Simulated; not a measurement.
## How much does V in Ta(100), 2x2 scatter?

The cell holds 72 atoms: 71 Ta and 1 V. Its edges and angles: a = 6.605 Å, b = 6.605 Å, c = 29.723 Å, α = 90.0°, β = 90.0°, γ = 90.0°. It derives from Ta. Regions: lead, 40 atoms (40 Ta); scattering region, 32 atoms (31 Ta and 1 V). The structure is stacked along c, and the current runs across the ab planes.

| Quantity | Value |
| --- | --- |
| method | plane-wave DFT, PBE, PAW files, collinear spin; relaxation with the lead's layers held; PAW set soft_1 (and 2 further levels or steps) |
| program | unnamed code |
| settings of one run | cutoff 420 eV, 4×4×1 k-mesh, Fermi-Dirac occupations, smearing width 0.1 eV, face Ta(100), defect V, site substitutional, lateral cell 2x2, PAW set soft 1, starting moments on V, summing to 1 μB |
| cost | 3 runs, 56 min in all on 8 threads of Arm Neoverse V2, shared host (the runs of this entry) |
| notes | The program’s warnings: seeded moment not kept, slots ram shed and symmetry narrowed by constraints. Spin-orbit coupling is left out, which matters for Ta. One magnetic start was tried, and the two spins conduct in parallel without mixing. |
| share of channels that pass, rigid | 0.990 |
| area resistance, rigid | 0.00582 fΩ m² |
| resistivity per at.% from the area resistance, times 3/4, rigid | 0.106 µΩ cm |
| share of channels that pass, relaxed | 0.958 |
| area resistance, relaxed | 0.0240 fΩ m² |
| resistivity per at.% from the area resistance, times 3/4, relaxed | 0.435 µΩ cm |

The plane of defects adds 0.024 fΩ m². Scaled to one atomic per cent that is 0.58 µΩ cm as it stands and 0.44 with the factor 3/4 for isotropic scattering on a spherical Fermi surface. These are rough estimates of the dilute value, not bounds. One V in each 2x2 cell reflects 4.2 % of the lead's channels.

[Hosts, paths, dates, database ids (printed as entryN), source tags and the programs' standing remarks are cut or masked in the printed files.]
